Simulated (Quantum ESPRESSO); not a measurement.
# Strain and the band edges of CsLiH2 (invented, alpha-NaFeO2 type)

Aim: how do the band edges of CsLiH2 (invented, alpha-NaFeO2 type) move and split under small strains? The cell was relaxed beforehand at this level; its volume lies 0.3 % under that of the starting entry.

Calculated with Quantum ESPRESSO 7.5; DFT PBEsol, scalar-relativistic, plane waves, GBRV ultrasoft pseudopotentials.

### Step 1. The starting structure

Symmetry: R-3m, No. 166, trigonal system. Conventional cell: a = 3.601 Å, b = 3.601 Å, c = 19.056 Å, α = 90.00°, β = 90.00°, γ = 120.00°. Nearest to Li lie 6 H at 2.36 Å. Cs has 6 H at 2.93 Å nearest. H has 3 Li at 2.36 Å and 3 Cs at 2.93 Å nearest. Farther neighbours are not listed.

### Step 2. Ground state

The self-consistent density of the unstrained cell, on which its band runs build.

Input file scf.in:

```
&CONTROL
  calculation = 'scf'
  prefix      = 'x'
  outdir      = './tmp'
  pseudo_dir  = './pseudo'
  tprnfor     = .true.
  tstress     = .true.
/
&SYSTEM
  ibrav       = 0
  nat         = 4
  ntyp        = 3
  ecutwfc     = 45.0
  ecutrho     = 270.0
  occupations = 'fixed'
  nbnd        = 9
/
&ELECTRONS
  conv_thr         = 1.0d-12
  mixing_beta      = 0.7
  electron_maxstep = 100
/
ATOMIC_SPECIES
 Li      6.9400  Li.upf
 Cs    132.9055  Cs.upf
 H       1.0080  H.upf
CELL_PARAMETERS angstrom
     1.800567987    1.039558412    6.352109718
    -1.800567987    1.039558412    6.352109718
     0.000000000   -2.079116823    6.352109718
ATOMIC_POSITIONS crystal
 Li     0.000000000   0.000000000   0.000000000
 Cs     0.500000000   0.500000000   0.500000000
 H      0.275161709   0.275161709   0.275161709
 H      0.724838291   0.724838291   0.724838291
K_POINTS automatic
 9 9 9 0 0 0
```

Launch:

```
OMP_NUM_THREADS=1 mpirun -n 4 pw.x -nk 4 -in scf.in > scf.out
```

The log of the run:

```text
Program PWSCF v.7.5

     This program is part of the open-source Quantum ESPRESSO suite
     for quantum simulation of materials; please cite
         "P. Giannozzi et al., J. Phys.:Condens. Matter 21 395502 (2009);
         "P. Giannozzi et al., J. Phys.:Condens. Matter 29 465901 (2017);
         "P. Giannozzi et al., J. Chem. Phys. 152 154105 (2020);
     in publications or presentations arising from this work. More details at

     Message from routine setup:
[...]
Total force =     0.000001     Total SCF correction =     0.000000

     Computing stress (Cartesian axis) and pressure

          total   stress  (Ry/bohr**3)                   (kbar)     P=       -0.00
   0.00000000   0.00000000   0.00000000            0.00        0.00        0.00
  -0.00000000   0.00000000  -0.00000000           -0.00        0.00       -0.00
  -0.00000000  -0.00000000  -0.00000004           -0.00       -0.00       -0.01

     Writing all to output data dir ./tmp/x.save/ :
     XML data file, charge density, pseudopotentials, collected wavefunctions

   JOB DONE.
[key lines of the parts left out:]
!    total energy              =     -79.58563535 Ry
convergence has been achieved in  11 iterations
```

Run time: 45 s. Hardware: 4 MPI ranks of Arm Neoverse V1, shared host; peak memory 0.14 GiB; 3 min of CPU time.

Numbers from this step:

* free energy: -1082.8177 eV
* energy per atom: -270.7044 eV
* volume per atom: 17.83 Å³
* pressure: -3.33e-4 GPa
* gap on the ground-state mesh: 1.739 eV

At this level the gap is 1.74 eV on the k-mesh of the self-consistent run, which can miss the band edges.

### Step 3. Curvature at the band edges

The curvature is taken from levels at small steps around each extremum, in 13 directions and at two step lengths.

Input file bands.in:

```
&CONTROL
  verbosity = 'high'
  calculation = 'bands'
  prefix      = 'x'
  outdir      = './tmp'
  pseudo_dir  = './pseudo'
/
&SYSTEM
  nbnd = 17
  ibrav       = 0
  nat         = 4
  ntyp        = 3
  ecutwfc     = 45.0
  ecutrho     = 270.0
  occupations = 'fixed'
/
&ELECTRONS
  diago_full_acc = .true.
  diago_thr_init = 1.0d-9
  conv_thr         = 1.0d-12
  mixing_beta      = 0.7
  electron_maxstep = 100
/
ATOMIC_SPECIES
 Li      6.9400  Li.upf
 Cs    132.9055  Cs.upf
 H       1.0080  H.upf
CELL_PARAMETERS angstrom
     1.800567987    1.039558412    6.352109718
    -1.800567987    1.039558412    6.352109718
     0.000000000   -2.079116823    6.352109718
ATOMIC_POSITIONS crystal
 Li     0.000000000   0.000000000   0.000000000
 Cs     0.500000000   0.500000000   0.500000000
 H      0.275161709   0.275161709   0.275161709
 H      0.724838291   0.724838291   0.724838291
K_POINTS crystal
 265
   0.000000000 -0.500000000 -0.500000000 1
   0.011462772 -0.511462772 -0.500000000 1
   0.006618034 -0.493381966 -0.513236069 1
   0.040438786 -0.459561214 -0.459561214 1
   0.012785061 -0.503425747 -0.509359314 1
   0.003425747 -0.512785061 -0.490640686 1
   0.036699944 -0.479510864 -0.471405460 1
  -0.020489136 -0.536699944 -0.528594540 1
      [... 257 more points cut here ...]
```

Launch:

```
OMP_NUM_THREADS=1 mpirun -n 4 pw.x -nk 4 -in bands.in > bands.out
```

The log of the run:

```text
[banner, memory and clock lines left out]
Program PWSCF v.7.5

     Atomic positions and unit cell read from directory:
     ./tmp/x.save/

     Message from routine setup:
     using ibrav=0 with symmetry is DISCOURAGED, use correct ibrav instead

     G-vector sticks info

     bravais-lattice index     =            0
     lattice parameter (alat)  =      12.6304  a.u.
     unit-cell volume          =     481.4201 (a.u.)^3
     number of atoms/cell      =            4
     number of atomic types    =            3
     number of electrons       =        14.00
[...]
k = 0.9706 0.5358-0.3507 (  2454 PWs)   bands (ev):

   -40.9708 -17.9769  -6.7337  -4.5906  -4.4336   2.4523   2.7019   5.3396
[...]
15.6353

          k = 0.9280 0.5783-0.3507 (  2451 PWs)   bands (ev):

[...]
15.7950

          k = 0.9280 0.5358-0.3082 (  2451 PWs)   bands (ev):

[...]
15.7629

     [... levels at further points cut ...]
          k = 0.0491 1.1497-0.1154 (  2456 PWs)   bands (ev):

   -40.9708 -17.9825  -6.7037  -4.5818  -4.4410   1.7858   3.6462   5.4478
     6.5877   8.5968  10.0877  11.0164  12.8821  13.5885  14.0390  14.5216
    14.8204

     XML data file, pseudopotentials, collected wavefunctions
```

Run time: 3.9 min. Hardware: 4 MPI ranks; peak memory 0.11 GiB.

Numbers from this step:

```yaml
gap: 1.670 eV
least_direct_gap_at_the_extrema: 1.752 eV
```

Principal masses from central differences at 0.008 and 0.03 1/Å; none where several bands meet, where no mass tensor could be fitted or where the gap at the point is too small for a parabola; 0.04 and 0.08 1/Å away from Γ, extrapolated to zero step, since the plane-wave count jumps with k. Band extrema:

| band | point | k1 | k2 | k3 | valleys in the zone | degeneracy | E - E_VBM (eV) | direct gap there (eV) | m1 (m_e) | m2 (m_e) | m3 (m_e) | DOS mass of one valley (m_e) | conductivity mass (m_e) | non-parabolicity (1/eV) |
| --- | --- | --- | --- | --- | --- | --- | --- | --- | --- | --- | --- | --- | --- | --- |
| conduction | F | 0 | -0.5 | 0.5 | 3 | 1 | 1.67 | 2.633 | 0.277 | 0.542 | 4.43 | 0.872 | 0.528 | - |
| conduction | L | 0 | 0 | 0.5 | 3 | 1 | 1.741 | 1.752 | - | - | - | - | - | - |
| conduction | Γ | 0 | 0 | 0 | 1 | 1 | 2.345 | 2.351 | 0.322 | 0.322 | 0.591 | 0.394 | 0.38 | - |
| valence | Γ | 0 | 0 | 0 | 1 | 1 | -0.006 | 2.351 | 0.311 | 2.85 | 2.85 | 1.36 | 0.765 | - |
| valence | (0.12,0.12,0.56) | 0.1235 | 0.1235 | -0.4359 | 6 | 1 | 0 | 1.802 | 0.281 | 1.97 | 2.06 | 1.05 | 0.659 | - |

The refined gap is 1.670 eV, 69 meV under the value on the ground-state mesh, which misses an extremum. Spin–orbit coupling is left out, and with these heavy atoms it can move the edges and change the masses.

### Step 4. Ground state of the strained cell: uniform, +1 %

Uniform scaling of the cell gives the volume potentials and the stiffness against it.

The cell differs from the one that the last finished run ended in (a 6.684 → 6.751 Å, b 6.684 → 6.751 Å, c 6.684 → 6.751 Å).

Input file relax.in:

```
&CONTROL
  calculation   = 'relax'
  prefix        = 'x'
  outdir        = './tmp'
  pseudo_dir    = './pseudo'
  tprnfor       = .true.
  tstress       = .true.
  forc_conv_thr = 1.5d-04
  etot_conv_thr = 1.0d-06
  nstep         = 40
/
&SYSTEM
  ibrav       = 0
  nat         = 4
  ntyp        = 3
  ecutwfc     = 45.0
  ecutrho     = 270.0
  occupations = 'fixed'
  nbnd        = 9
/
&ELECTRONS
  conv_thr         = 1.0d-10
  mixing_beta      = 0.7
  electron_maxstep = 100
/
&IONS
/
ATOMIC_SPECIES
 Li      6.9400  Li.upf
 Cs    132.9055  Cs.upf
 H       1.0080  H.upf
CELL_PARAMETERS angstrom
     1.818573667    1.049953996    6.415630815
    -1.818573667    1.049953996    6.415630815
     0.000000000   -2.099907992    6.415630815
ATOMIC_POSITIONS crystal
 Li     0.000000000   0.000000000   0.000000000
 Cs     0.500000000   0.500000000   0.500000000
 H      0.275161709   0.275161709   0.275161709
 H      0.724838291   0.724838291   0.724838291
K_POINTS automatic
 6 6 6 0 0 0
```

Launch:

```
OMP_NUM_THREADS=1 mpirun -n 4 pw.x -nk 4 -in relax.in > relax.out
```

The log of the run:

```text
[banner, memory and clock lines left out]
Program PWSCF v.7.5

     Message from routine setup:
     using ibrav=0 with symmetry is DISCOURAGED, use correct ibrav instead

     G-vector sticks info

     bravais-lattice index     =            0
     lattice parameter (alat)  =      12.7567  a.u.
     unit-cell volume          =     496.0077 (a.u.)^3
     number of atoms/cell      =            4
     number of atomic types    =            3
     number of electrons       =        14.00
[...]
bfgs converged in   8 scf cycles and   7 bfgs steps
     (criteria: energy <  1.0E-06 Ry, force <  1.5E-04 Ry/Bohr)

     End of BFGS Geometry Optimization

     Final energy             =     -79.5853946254 Ry

     File ./tmp/x.bfgs deleted, as requested
Begin final coordinates

ATOMIC_POSITIONS (crystal)
[...]
H                0.2745974369        0.2745974369        0.2745974369
H                0.7254025631        0.7254025631        0.7254025631
End final coordinates

     XML data file, charge density, pseudopotentials, collected wavefunctions
[key lines of the parts left out:]
!    total energy              =     -79.58539463 Ry
convergence has been achieved in   8 iterations
```

The job ended after 84 s (4 MPI ranks; peak memory 0.2 GiB; 5.6 min of CPU time).

Relaxation path:

| step | energy less that of the first step (eV) | largest force (eV/Å) |
| --- | --- | --- |
| 1 | 0.0000 | 0.0269 |
| 2 | 0.0000 | 0.0255 |
| 3 | -0.0001 | 0.0240 |
| 4 | -0.0001 | 0.0217 |
| 5 | -0.0002 | 0.0184 |
| 6 | -0.0002 | 0.0133 |
| 7 | -0.0003 | 0.0057 |
| 8 | -0.0003 | 0.0000 |

The atoms that moved most (Å):

| atom | dx | dy | dz | length |
| --- | --- | --- | --- | --- |
| H4 | 0.000 | 0.000 | 0.011 | 0.011 |
| H3 | 0.000 | 0.000 | -0.011 | 0.011 |

Final coordinates:

```cif
data_structure
_symmetry_space_group_name_H-M 'P 1'
_symmetry_Int_Tables_number 1
_cell_length_a 6.7506
_cell_length_b 6.7506
_cell_length_c 6.7506
_cell_angle_alpha 31.257
_cell_angle_beta 31.257
_cell_angle_gamma 31.257
_cell_volume 73.50
loop_
_atom_site_label
_atom_site_type_symbol
_atom_site_fract_x
_atom_site_fract_y
_atom_site_fract_z
_atom_site_occupancy
Li1 Li 0.00000 0.00000 0.00000 1
Cs2 Cs 0.50000 0.50000 0.50000 1
H3 H 0.27460 0.27460 0.27460 1
H4 H 0.72540 0.72540 0.72540 1
```

First to last step the energy falls by 0.000 eV; the largest move, 0.011 Å, is that of H3 and 1 other atom alike.

### Step 5. Strained cell: uniform, +1 %

The levels at the band extrema in this cell.

Input file bands.in:

```
&CONTROL
  verbosity = 'high'
  calculation   = 'bands'
  prefix        = 'x'
  outdir        = './tmp'
  pseudo_dir    = './pseudo'
/
&SYSTEM
  nbnd = 14
  ibrav       = 0
  nat         = 4
  ntyp        = 3
  ecutwfc     = 45.0
  ecutrho     = 270.0
  occupations = 'fixed'
/
&ELECTRONS
  diago_full_acc = .true.
  diago_thr_init = 1.0d-9
  conv_thr         = 1.0d-10
  mixing_beta      = 0.7
  electron_maxstep = 100
/
ATOMIC_SPECIES
 Li      6.9400  Li.upf
 Cs    132.9055  Cs.upf
 H       1.0080  H.upf
CELL_PARAMETERS angstrom
     1.818573667    1.049953996    6.415630815
    -1.818573667    1.049953996    6.415630815
     0.000000000   -2.099907992    6.415630815
ATOMIC_POSITIONS crystal
 Li     0.000000000   0.000000000   0.000000000
 Cs     0.500000000   0.500000000   0.500000000
 H      0.274597437   0.274597437   0.274597437
 H      0.725402563   0.725402563   0.725402563
K_POINTS crystal
 10
   0.000000000  0.500000000  0.500000000 1
   0.500000000  0.000000000  0.500000000 1
   0.500000000  0.500000000  0.000000000 1
   0.000000000  0.000000000  0.500000000 1
   0.000000000  0.500000000  0.000000000 1
   0.500000000  0.000000000  0.000000000 1
   0.000000000  0.000000000  0.000000000 1
  -0.123491167 -0.123491167  0.435910810 1
  -0.123491167  0.435910810 -0.123491167 1
   0.435910810 -0.123491167 -0.123491167 1
```

Launch:

```
OMP_NUM_THREADS=1 mpirun -n 4 pw.x -nk 4 -in bands.in > bands.out
```

The log of the run:

```text
[banner, memory and clock lines left out]
Program PWSCF v.7.5

     Atomic positions and unit cell read from directory:
     ./tmp/x.save/

     Message from routine setup:
     using ibrav=0 with symmetry is DISCOURAGED, use correct ibrav instead

     G-vector sticks info

     bravais-lattice index     =            0
     lattice parameter (alat)  =      12.7567  a.u.
     unit-cell volume          =     496.0077 (a.u.)^3
     number of atoms/cell      =            4
     number of atomic types    =            3
     number of electrons       =        14.00
[...]
k = 0.0000 1.0716 0.3507 (  2522 PWs)   bands (ev):

   -41.2780 -18.1984  -6.8525  -4.8093  -4.6790   2.2836   2.5049   5.1378
     7.7630   8.3576   9.2552  10.5670  11.0124  11.4683

          k = 0.0000-1.0716 0.1754 (  2524 PWs)   bands (ev):

   -41.2780 -18.1985  -6.8515  -4.7924  -4.6782   1.6279   3.4161   5.2180
     6.3611   8.2730   9.7878  10.8644  12.4180  13.4650

     [... levels at further points cut ...]
          k = 1.0383 0.5994 0.0663 (  2519 PWs)   bands (ev):

   -41.2781 -18.2177  -6.7721  -4.8278  -4.6576   1.6190   3.4252   5.2754
     6.4279   8.3881   9.8806  10.4286  12.5653  13.0430

     XML data file, pseudopotentials, collected wavefunctions
```

The job ended after 7.4 s (4 MPI ranks; peak memory 0.2 GiB).

From the highest filled level of the list; bands 1 to 7 are filled. Levels at the listed points:

| k1 | k2 | k3 | band 5 (eV) | band 6 (eV) | band 7 (eV) | band 8 (eV) | band 9 (eV) | band 10 (eV) |
| --- | --- | --- | --- | --- | --- | --- | --- | --- |
| 0 | 0.5 | 0.5 | -8.104 | -1.142 | -0.9203 | 1.712 | 4.338 | 4.932 |
| 0.5 | 0 | 0.5 | -8.104 | -1.142 | -0.9203 | 1.712 | 4.338 | 4.932 |
| 0.5 | 0.5 | 0 | -8.104 | -1.142 | -0.9203 | 1.712 | 4.338 | 4.932 |
| 0 | 0 | 0.5 | -8.104 | -1.797 | -0.0091 | 1.793 | 2.936 | 4.848 |
| 0 | 0.5 | 0 | -8.104 | -1.797 | -0.0091 | 1.793 | 2.936 | 4.848 |
| 0.5 | 0 | 0 | -8.104 | -1.797 | -0.0091 | 1.793 | 2.936 | 4.848 |
| 0 | 0 | 0 | -7.437 | -3.115 | -0.0466 | 2.308 | 5.455 | 5.455 |
| -0.1235 | -0.1235 | 0.4359 | -8.083 | -1.806 | 0 | 1.85 | 3.003 | 4.963 |
| -0.1235 | 0.4359 | -0.1235 | -8.083 | -1.806 | 0 | 1.85 | 3.003 | 4.963 |
| 0.4359 | -0.1235 | -0.1235 | -8.083 | -1.806 | 0 | 1.85 | 3.003 | 4.963 |

### Step 6. Ground state of the strained cell: uniform, -1 %

The same strain reversed: the difference of the two runs gives the linear term.

The cell differs from the one that the last finished run ended in (a 6.751 → 6.617 Å, b 6.751 → 6.617 Å, c 6.751 → 6.617 Å).

relax.in, as its differences from that of step 4:

```diff
@@ -32,5 +32,5 @@
 CELL_PARAMETERS angstrom
-     1.818573667    1.049953996    6.415630815
-    -1.818573667    1.049953996    6.415630815
-     0.000000000   -2.099907992    6.415630815
+     1.782562307    1.029162828    6.288588621
+    -1.782562307    1.029162828    6.288588621
+     0.000000000   -2.058325655    6.288588621
 ATOMIC_POSITIONS crystal
```

Launch:

```
OMP_NUM_THREADS=1 mpirun -n 4 pw.x -nk 4 -in relax.in > relax.out
```

The log of the run:

```text
[banner, memory and clock lines left out]
Program PWSCF v.7.5

     Message from routine setup:
     using ibrav=0 with symmetry is DISCOURAGED, use correct ibrav instead

     G-vector sticks info

     bravais-lattice index     =            0
     lattice parameter (alat)  =      12.5041  a.u.
     unit-cell volume          =     467.1215 (a.u.)^3
     number of atoms/cell      =            4
     number of atomic types    =            3
     number of electrons       =        14.00
[...]
bfgs converged in   8 scf cycles and   7 bfgs steps
     (criteria: energy <  1.0E-06 Ry, force <  1.5E-04 Ry/Bohr)

     End of BFGS Geometry Optimization

     Final energy             =     -79.5853698655 Ry

     File ./tmp/x.bfgs deleted, as requested
Begin final coordinates

ATOMIC_POSITIONS (crystal)
[...]
H                0.2757382275        0.2757382275        0.2757382275
H                0.7242617725        0.7242617725        0.7242617725
End final coordinates

     XML data file, charge density, pseudopotentials, collected wavefunctions
[key lines of the parts left out:]
!    total energy              =     -79.58536987 Ry
convergence has been achieved in   8 iterations
```

It took 83 s on 4 MPI ranks; peak memory 0.2 GiB.

Step by step:

| step | energy less that of the first step (eV) | largest force (eV/Å) |
| --- | --- | --- |
| 1 | 0.0000 | 0.0295 |
| 2 | 0.0000 | 0.0279 |
| 3 | -0.0001 | 0.0261 |
| 4 | -0.0001 | 0.0234 |
| 5 | -0.0002 | 0.0193 |
| 6 | -0.0003 | 0.0131 |
| 7 | -0.0003 | 0.0039 |
| 8 | -0.0003 | 0.0000 |

The atoms that moved most (Å):

| atom | dx | dy | dz | length |
| --- | --- | --- | --- | --- |
| H4 | 0.000 | 0.000 | -0.011 | 0.011 |
| H3 | 0.000 | 0.000 | 0.011 | 0.011 |

The relaxed structure:

```
CELL_PARAMETERS angstrom
1.78256 1.02916 6.28859
-1.78256 1.02916 6.28859
0.00000 -2.05833 6.28859
ATOMIC_POSITIONS crystal
Li 0.00000 0.00000 0.00000
Cs 0.50000 0.50000 0.50000
H 0.27574 0.27574 0.27574
H 0.72426 0.72426 0.72426
```

First to last step the energy falls by 0.000 eV; the largest move, 0.011 Å, is that of H4 and 1 other atom alike.

### Step 7. Strained cell: uniform, -1 %

bands.in, as its differences from that of step 5:

```diff
@@ -28,5 +28,5 @@
 CELL_PARAMETERS angstrom
-     1.818573667    1.049953996    6.415630815
-    -1.818573667    1.049953996    6.415630815
-     0.000000000   -2.099907992    6.415630815
+     1.782562307    1.029162828    6.288588621
+    -1.782562307    1.029162828    6.288588621
+     0.000000000   -2.058325655    6.288588621
 ATOMIC_POSITIONS crystal
@@ -34,4 +34,4 @@
  Cs     0.500000000   0.500000000   0.500000000
- H      0.274597437   0.274597437   0.274597437
- H      0.725402563   0.725402563   0.725402563
+ H      0.275738228   0.275738228   0.275738228
+ H      0.724261772   0.724261772   0.724261772
 K_POINTS crystal
```

Launch:

```
OMP_NUM_THREADS=1 mpirun -n 4 pw.x -nk 4 -in bands.in > bands.out
```

The log of the run:

```text
[banner, memory and clock lines left out]
Program PWSCF v.7.5

     Atomic positions and unit cell read from directory:
     ./tmp/x.save/

     Message from routine setup:
     using ibrav=0 with symmetry is DISCOURAGED, use correct ibrav instead

     G-vector sticks info

     bravais-lattice index     =            0
     lattice parameter (alat)  =      12.5041  a.u.
     unit-cell volume          =     467.1215 (a.u.)^3
     number of atoms/cell      =            4
     number of atomic types    =            3
     number of electrons       =        14.00
[...]
k = 0.0000 1.0716 0.3507 (  2386 PWs)   bands (ev):

   -40.6558 -17.7432  -6.6278  -4.3586  -4.1741   2.6483   2.8876   5.5230
     8.2647   8.9630   9.7597  11.1765  11.6580  12.1246

          k = 0.0000-1.0716 0.1754 (  2382 PWs)   bands (ev):

   -40.6558 -17.7434  -6.6266  -4.3364  -4.1731   1.9414   3.8812   5.5840
     6.7470   8.9179  10.3566  11.4979  13.1591  14.3536

     [... levels at further points cut ...]
          k = 1.0383 0.5994 0.0663 (  2386 PWs)   bands (ev):

   -40.6559 -17.7668  -6.5370  -4.3790  -4.1497   1.9409   3.8953   5.6483
     6.8194   9.0159  10.4538  11.0232  13.4104  13.9075

     XML data file, pseudopotentials, collected wavefunctions
```

It took 8.2 s on 4 MPI ranks; peak memory 0.2 GiB.

From the highest filled level of the list; bands 1 to 7 are filled. Levels at the listed points:

| k1 | k2 | k3 | band 5 (eV) | band 6 (eV) | band 7 (eV) | band 8 (eV) | band 9 (eV) | band 10 (eV) |
| --- | --- | --- | --- | --- | --- | --- | --- | --- |
| 0 | 0.5 | 0.5 | -8.108 | -1.286 | -1.047 | 1.589 | 4.33 | 5.029 |
| 0.5 | 0 | 0.5 | -8.108 | -1.286 | -1.047 | 1.589 | 4.33 | 5.029 |
| 0.5 | 0.5 | 0 | -8.108 | -1.286 | -1.047 | 1.589 | 4.33 | 5.029 |
| 0 | 0 | 0.5 | -8.107 | -1.993 | -0.0531 | 1.65 | 2.813 | 4.984 |
| 0 | 0.5 | 0 | -8.107 | -1.993 | -0.0531 | 1.65 | 2.813 | 4.984 |
| 0.5 | 0 | 0 | -8.107 | -1.993 | -0.0531 | 1.65 | 2.813 | 4.984 |
| 0 | 0 | 0 | -7.345 | -3.326 | 0 | 2.349 | 5.459 | 5.459 |
| -0.1235 | -0.1235 | 0.4359 | -8.084 | -1.993 | -0.039 | 1.714 | 2.885 | 5.082 |
| -0.1235 | 0.4359 | -0.1235 | -8.084 | -1.993 | -0.039 | 1.714 | 2.885 | 5.082 |
| 0.4359 | -0.1235 | -0.1235 | -8.084 | -1.993 | -0.039 | 1.714 | 2.885 | 5.082 |

[end of part 1 of 3]

[Launcher and loader lines and one remark on files are left out of these logs.]

[Logs are printed without paths, hosts, clocks, repeated set-up lines and the standing remarks that a program may print on its own settings, such as how far it seeks lower states.]

[Hosts, paths, dates, database ids (printed as entryN), source tags and the programs' standing remarks are cut or masked in the printed files.]
